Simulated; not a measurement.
# H-capped Ge nanowire along [111] (84 atoms): from LDA to hybrid functionals, part 2 of 2

Aim: see how levels and forces of H-capped Ge nanowire along [111] (84 atoms) change from semilocal to hybrid functionals, and at what cost.

Kohn-Sham DFT, PBE, PAW (set soft_2), plane waves.

The cell: 46 Ge and 38 H. Sampling is at Γ alone, for a cell whose periodic width is 10 Å.

So far. Step 6 (Functional PBEsol): Forces differ from the reference by 64 meV/Å r.m.s., 15 % of their size; the gap by -0.045 eV. Step 7 (Other settings): Forces differ from the reference by 26 meV/Å r.m.s., 6.0 % of their size. It took 4.5 min and 12 cycles; the reference's time can't be set against it, since the two runs asked for unlike analyses.

In doubt: a hybrid run on one k-point (step 3), which bears on gaps, levels and energies.

## 9. The reference in detail (continued)

Electrostatic potential energy in the cb plane at fractional x = 0.292, with atoms of Ge and H within 0.2 Å of it. With pseudopotentials it is smooth inside the atoms' cores, unlike the true potential.

Ten even steps from '_' (-37 eV) to '@' (3 eV), each cell a mean:
```
@@@@@@@@@@@@@@@@@@@@@@@@@@@@@@@@@@@@@@@@@@@@@@@@@@@@@@
@@@@@@@@@@@@@@@@@@@@@@@@@@@@@@@@@@@@@@@@@@@@@@@@@@@@@@
@@@@@@@@@@@@@@@@@@@@@@@@@@@@@@@@@@@@@@@@@@@@@@@@@@@@@@
@@@@@@@@@@@@@@@@@@@@@@@@@@@@@@@@@@@@@@@@@@@@@@@@@@@@@@
%%@@@@@@@@@@@@@@@@@@@@@@@@@@@@@@@@@@@@@@@@@@@@@@@@##++
##@@@@@@@@@@@@@@@@@@@@@@@@@@@@@@%%****##%%@@%%##**==--
++%%@@@@@@@@@@@@@@@@@@@@@@@@@@##::____..==##**..____..
##@@@@@@@@@@@@@@@@@@@@@@@@@@@@%%++==--==##%%%%++----++
@@@@@@@@@@@@%%++----==##%%##==----==##%%@@@@@@@@@@@@@@
@@@@@@@@@@@@**::____..++##++..____..**%%@@@@@@@@@@@@@@
##%%%%@@@@%%##******##%%@@%%##**##%%@@@@@@@@@@@@@@%%##
__..==##**::____::++%%@@@@@@@@@@@@@@@@@@@@@@@@@@##--__
::--**%%##==::::--##%%@@@@@@@@@@@@@@@@@@@@@@@@@@%%++::
%%%%@@@@@@@@@@@@@@@@@@@@@@@@@@%%##++++**%%%%%%**++==**
++%%@@@@@@@@@@@@@@@@@@@@@@@@@@##::______==##++..____..
%%@@@@@@@@@@@@@@@@@@@@@@@@@@@@%%**++==++##%%%%**++++**
@@@@@@@@@@@@##==::::--**%%##==::::--##%%@@@@@@@@@@@@@@
@@@@@@@@@@@@##--____..++%%**::____::**%%@@@@@@@@@@@@@@
@@@@@@@@@@@@%%----##%%@@@@@@%%####%%@@@@@@@@@@@@@@@@@@
@@@@@@@@@@@@@@%%%%@@@@@@@@@@@@@@@@@@@@@@@@@@@@@@@@@@@@
@@@@@@@@@@@@@@@@@@@@@@@@@@@@@@@@@@@@@@@@@@@@@@@@@@@@@@
@@@@@@@@@@@@@@@@@@@@@@@@@@@@@@@@@@@@@@@@@@@@@@@@@@@@@@
@@@@@@@@@@@@@@@@@@@@@@@@@@@@@@@@@@@@@@@@@@@@@@@@@@@@@@
@@@@@@@@@@@@@@@@@@@@@@@@@@@@@@@@@@@@@@@@@@@@@@@@@@@@@@
```
Columns run along c (9.8 Å; values clipped at the 3rd and 97th percentile), rows up along b (21.1 Å). Atoms in or near the plane, at fractional coordinates: Ge at (0.33, 0.28), Ge at (0.58, 0.28), Ge at (0.67, 0.39), Ge at (0.92, 0.39), Ge at (0.00, 0.50), Ge at (0.25, 0.50), Ge at (0.33, 0.61), Ge at (0.58, 0.61), Ge at (0.67, 0.72), Ge at (0.92, 0.72), H at (0.28, 0.21), H at (0.97, 0.79).

Mean Löwdin charges: Ge +0.07, H -0.03 e (they miss 0.34 % of the electrons, so they add up to more than the cell's charge). Charges this small depend on the projection, at times even in sign. The charge on Ge changes by -0.075 e for each Ge neighbour that takes the place of another kind, on average. The largest share in the top eV of filled states is Ge p (88 % of the projected weight), and in the lowest eV of empty states Ge p (58 % of the projected weight).

## 10. Local order

Bonds and neighbours are counted at the geometry of the runs.

Normalised to the volume that the atoms fill. g(r), total and by pair (bins of 0.1 Å):

```csv
r (Å),total,Ge-Ge,Ge-H,H-H
1.35,0.00,0.00,0.00,0.00
1.45,2.34,0.00,3.64,2.64
1.55,4.80,0.00,9.34,0.82
1.65,0.00,0.00,0.00,0.00
1.75,0.00,0.00,0.00,0.00
1.85,0.00,0.00,0.00,0.00
1.95,0.00,0.00,0.00,0.00
2.05,0.00,0.00,0.00,0.00
2.15,0.00,0.00,0.00,0.00
2.25,0.00,0.00,0.00,0.00
2.35,0.00,0.00,0.00,0.00
2.45,5.09,15.70,0.00,1.89
2.55,0.31,0.20,0.00,1.20
2.65,0.00,0.00,0.00,0.00
2.75,0.00,0.00,0.00,0.00
2.85,0.14,0.00,0.29,0.00
2.95,0.23,0.00,0.46,0.00
3.05,0.00,0.00,0.00,0.00
3.15,0.47,0.00,0.00,2.31
3.25,2.65,0.00,4.59,1.84
3.35,1.14,0.00,2.29,0.00
3.45,0.00,0.00,0.00,0.00
3.55,0.00,0.00,0.00,0.00
3.65,0.03,0.00,0.00,0.14
3.75,0.86,0.00,0.00,4.21
3.85,0.05,0.00,0.00,0.26
3.95,2.34,6.14,0.00,2.43
4.05,3.66,8.22,1.53,2.12
4.15,0.64,0.00,1.30,0.00
4.25,1.88,0.00,3.78,0.00
4.35,0.69,0.00,1.40,0.00
4.45,0.35,0.00,0.00,1.73
4.55,0.19,0.00,0.00,0.93
4.65,1.66,5.28,0.00,0.35
4.75,1.35,4.27,0.00,0.34
4.85,0.02,0.00,0.03,0.00
4.95,0.30,0.00,0.61,0.00
5.05,0.00,0.00,0.00,0.00
5.15,0.63,0.00,1.28,0.00
5.25,0.50,0.00,1.01,0.00
5.35,0.97,0.00,1.95,0.00
5.45,0.13,0.00,0.00,0.64
5.55,0.09,0.08,0.00,0.31
5.65,1.09,2.65,0.00,1.44
```

Bonds by pair of elements; cutoffs follow the first minimum of g(r), held within bounds set by covalent radii, and pairs that aren't listed don't count as bonded:

```csv
pair A-B,cutoff (Å),bonds,mean length (Å),spread (Å),shortest (Å),B about A,A about B
Ge-Ge,2.88,73,2.45,0.024,2.40,3.17,3.17
Ge-H,1.89,38,1.52,0.032,1.45,0.826,1
```

How many atoms have how many bonded neighbours:

```csv
element,mean,1,4
Ge,4,0,46
H,1,38,0
```

For some of the pairs, g(r) has its first main peak near 2.45 Å (Ge-Ge) and 1.52 Å (Ge-H). By these cutoffs all Ge atoms have 4 and all H atoms have 1 bonded neighbour.

A closer look about Ge39, which bears the longest force: 10 atoms, nearest first, numbered in the order of the input, with positions taken from that point.

```csv
atom,x,y,z,distance (Å),bonds,Löwdin charge (e),Fx,Fy,Fz (eV/Å)
Ge39,0.00,0.00,0.00,0.00,4,0.08,-1.49,-1.20,1.00
H75,1.20,0.65,-0.49,1.45,1,-0.02,1.52,0.88,-0.62
Ge22,-2.03,1.14,-0.78,2.46,4,0.02,0.04,-0.21,0.04
Ge38,0.00,-2.34,-0.79,2.46,4,0.16,-0.64,0.31,-0.12
Ge40,-0.03,-0.02,2.50,2.50,4,0.09,-0.18,0.61,-0.73
H74,1.22,-3.04,-0.28,3.29,1,-0.03,0.63,-0.38,0.29
H76,1.20,-0.73,3.02,3.33,1,-0.03,0.54,-0.33,0.22
H73,-1.31,-3.05,-0.26,3.33,1,-0.04,0.87,0.18,-0.15
Ge21,-2.00,1.15,-3.23,3.97,4,0.01,-0.36,-0.26,-0.06
Ge35,-2.02,3.42,0.05,3.98,4,0.02,-0.24,0.15,0.09
```

The column of bonds counts only the pairs Ge-Ge within 2.88 Å, Ge-H within 1.89 Å; other neighbours, such as metal atoms beside each other in a compound, aren't counted, and periodic images can show an atom twice.

## 11. Summary of results

| Item | Value |
| --- | --- |
| free energy per atom | -2359.0720 eV/atom |
| r.m.s. force component | 0.4334 eV/Å |
| gap (highest filled to lowest empty level) | 2.033 eV |
| wall time of the 6 DFT runs | 24 min |

What this shows: In order of size, the gap is 1.91 eV (LDA), 1.99 eV (PBEsol), 2.03 eV (PBE), 2.35 eV (r2SCAN) and 2.74 eV (HSE06). Among the changes of functional, dispersion, potentials or spin set against this reference that can be judged, functional LDA moves the forces most, by 105 meV/Å r.m.s. (24 %). Left aside here: functional HSE06 (83 meV/Å) and hamiltonian.dispersion = "d3bjatm" and hamiltonian.pseudopotentials.kind = "nc" (26 meV/Å). The gap changes by +0.71 eV with HSE06.

Between filled and empty levels lie 2.03 eV at Γ alone; the mesh holds the band edges only if they fold onto it, so the gap at this level can be narrower or closed, and states at the surface or the caps may set it. Counting bonds as in the table, all Ge atoms have 4 and all H atoms have 1 bonded neighbour.

Caveats: The geometry was built by rule and isn't relaxed at this level: its force components are 0.43 eV/Å r.m.s.

Wall times in the study that this comes from, which may hold more runs than are used here (SCF and DOS, Ge23H19, 84 atoms, k-mesh 1×1×1), all on 4 threads of Arm Neoverse V2, shared host:

| level | cutoff | wall time |
| --- | --- | --- |
| PBE | 420 eV | 60 s |
| HSE06 | 420 eV | 15 min |
| r2SCAN | 500 eV | 2.1 min |
| LDA | 420 eV | 51 s |
| PBEsol | 420 eV | 51 s |
| PBE+D3(BJ) | 1061.2 eV | 4.5 min |

[Logs are printed without paths, hosts, clocks, repeated set-up lines and the standing remarks that a program may print on its own settings, such as how far it seeks lower states.]

[Hosts, paths, dates, database ids (printed as entryN), source tags and the programs' standing remarks are cut or masked in the printed files.]
